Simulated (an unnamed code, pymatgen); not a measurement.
# An unknown phase: cell and symmetry from its lines

Radiation: neutrons of λ = 1.225 Å. One phase. Its formula is SrNiBr6.

Simulated with pymatgen: kinematic powder neutron diffraction, constant wavelength, bound coherent scattering lengths of natural elements, Lorentz factor 1/(sin² θ cos θ), nuclear scattering alone; no thermal factor. In this Laue class inequivalent planes fall at the same angle; a line is named by one strong member, which may differ between radiations. Listed are all lines between 2° and 30°, the first 11.

| 2θ (°) | d (Å) | I |
| --- | --- | --- |
| 11.342 | 6.1983 | 11.5 |
| 13.194 | 5.3313 | 24.9 |
| 14.740 | 4.7749 | 36.1 |
| 19.771 | 3.5677 | 52.4 |
| 22.797 | 3.0992 | 10.7 |
| 22.850 | 3.0921 | 2.0 |
| 24.799 | 2.8525 | 100.0 |
| 25.721 | 2.7518 | 14.7 |
| 26.568 | 2.6656 | 37.3 |
| 29.606 | 2.3973 | 0.2 |
| 29.731 | 2.3875 | 0.1 |

**Task.** Index the lines, give the cell and say what the absences tell of the space group.

A cell with hexagonal axes accounts for every line: 1/d² = 4(h² + hk + k²)/(3a²) + l²/c². Least squares over the listed lines gives 4/(3a²) = 0.032291 and 1/c² = 0.002892 Å⁻².

| 2θ (°) | 1/d² obs | hkl | 1/d² calc |
| --- | --- | --- | --- |
| 11.342 | 0.02603 | 003 | 0.02603 |
| 13.194 | 0.03518 | 101 | 0.03518 |
| 14.740 | 0.04386 | 012 | 0.04386 |
| 19.771 | 0.07856 | 104 | 0.07856 |
| 22.797 | 0.10411 | 006 | 0.10411 |
| 22.850 | 0.10459 | 015 | 0.10459 |
| 24.799 | 0.12290 | 113 | 0.12290 |
| 25.721 | 0.13205 | 021 | 0.13206 |
| 26.568 | 0.14074 | 202 | 0.14073 |
| 29.606 | 0.17400 | 107 | 0.17400 |
| 29.731 | 0.17544 | 024 | 0.17544 |

Cell: a = 6.4258 Å, c = 18.5951 Å; volume 664.9 Å³.

All indices obey -h+k+l=3n, so the lattice is rhombohedrally centred (R). The space group sets no further condition on zones or rows. Absences alone leave R3, R-3, R32, R3m and R-3m; intensities must choose among them.

In the model, 3 formula units of SrNiBr6 fill the cell, 27.7 Å³ a site, density 4.69 g/cm³.

The structure behind the pattern is SrNiBr6 in R-3 (no. 148):

```csv
site,atom,x,y,z
3b,Sr,1/3,2/3,1/6
18f,Br,0.9301,0.6641,0.2599
3a,Ni,0,0,0
```

The structure is made up (other elements in a known structure type) and was relaxed with DFT (PBEsol) in that symmetry; it need not be stable.

Measured cost of the runs behind these results (SrNiBr6), all on 4 threads of AMD EPYC 7B13 (Zen 3), shared host:

| program | run | level | atoms | k-mesh | cutoff | wall time |
| --- | --- | --- | --- | --- | --- | --- |
| pymatgen | neutron powder pattern | – | – | – | – | 1.5 s |
| unnamed code | cell relaxation | PBEsol, spin-polarised | 8 | 5×5×5 | 420 eV | 63 s |

[Logs are printed without paths, hosts, clocks, repeated set-up lines and the standing remarks that a program may print on its own settings, such as how far it seeks lower states.]

[A formula made up here can match a known compound.]
